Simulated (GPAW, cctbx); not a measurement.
# By hand: from a DFT structure factor to an extinction distance in Ca3BiN

Ca3BiN, Pm-3m (no. 221), a = 4.9161 Å, b = 4.9161 Å, c = 4.9161 Å, α = 90.00°, β = 90.00°, γ = 90.00°.

| atom | mult. | x | y | z |
| --- | --- | --- | --- | --- |
| Bi1 | 1 | 0 | 0 | 0 |
| Ca1 | 3 | 0 | 1/2 | 1/2 |
| N1 | 1 | 1/2 | 1/2 | 1/2 |

The structure was built from the perovskite structure type, with a starting volume within about 10 % of a database entry's, and then relaxed; it need not be the stable form.

A DFT run (GPAW, PBE, 550 eV, 5×5×5 k-points, Fermi–Dirac width 0.1 eV) gives the static X-ray structure factor of 010 as 54.335 e for the conventional cell; superposed free atoms give 54.797 e. **Problem.** Find the Fourier component V of the crystal potential and the two-beam extinction distance at 200 kV in both cases.

**1. Geometry**

The cell volume is Ω = 118.81 Å³ and d(010) = 4.9161 Å, so g = 1/d = 0.2034 Å⁻¹.

**2. The nuclei**

Electrons feel nuclei as well as electrons, so the nuclear charges are summed with the same phases.

Phase sums Σ exp(2πi h·x), turned so that the total is real and positive: Bi +1.000, Ca -1.000, N -1.000. Then F_Z = 83 × (+1.000) + 20 × (-1.000) + 7 × (-1.000) = 56.00 e. The electron term has the same sign for this reflection.

**3. Mott–Bethe**

Poisson's equation, term by term, gives V = (e/4πε₀)(F_Z − F)/(πΩg²), with e/4πε₀ = 14.3996 V Å.

The prefactor is 14.3996 × 4.9161²/(π × 118.81) = 0.93234 V per electron. Free atoms: (56.00 − 54.797) × 0.93234 = 1.122 V. Crystal: (56.00 − 54.335) × 0.93234 = 1.552 V. F changes by -0.84 % and V by +38.4 %: the same 0.46 e is measured against F_Z − F = 1.2 e in place of F = 54.8 e.

**4. Extinction distance**

In the two-beam case ξ = 1/(λU) with U = 2γm₀eV/h², that is ξ = 150.41 V Å²/(γλV).

At 200 kV, λ = 0.02508 Å and γ = 1.3914. Free atoms: ξ = 3843 Å. Crystal: ξ = 2777 Å. The thickness fringes go as sin²(πt/ξ), so the two patterns slip by a quarter of a period when t|1/ξ₁ − 1/ξ₀| = 1/4, at t ≈ 250 nm. Thermal motion, absorption and many-beam coupling, left out here, change a real pattern.

**5. Answer**

V(010) is 1.55 V against 1.12 V, and ξ is 2777 against 3843 Å. Limits: static atoms, two beams.

Measured cost of the runs behind these results (Ca3BiN), on shared hosts:

| program | run | level | atoms | k-mesh | cutoff | hardware | wall time |
| --- | --- | --- | --- | --- | --- | --- | --- |
| GPAW | relaxation | PBE | 5 | 4×4×4 | 900 eV | 4 MPI ranks of AMD EPYC 7B13 (Zen 3) | 31 s |
| GPAW | SCF and density | PBE | 5 | 5×5×5 | 550 eV | 4 MPI ranks of AMD EPYC 7B13 (Zen 3) | 11 s |
| cctbx | structure factors | – | – | – | – | 1 thread of AMD EPYC 7B13 (Zen 3) | 0.65 s |

Each time is that of one step. Some steps read the files of earlier runs, which need not all be listed here.
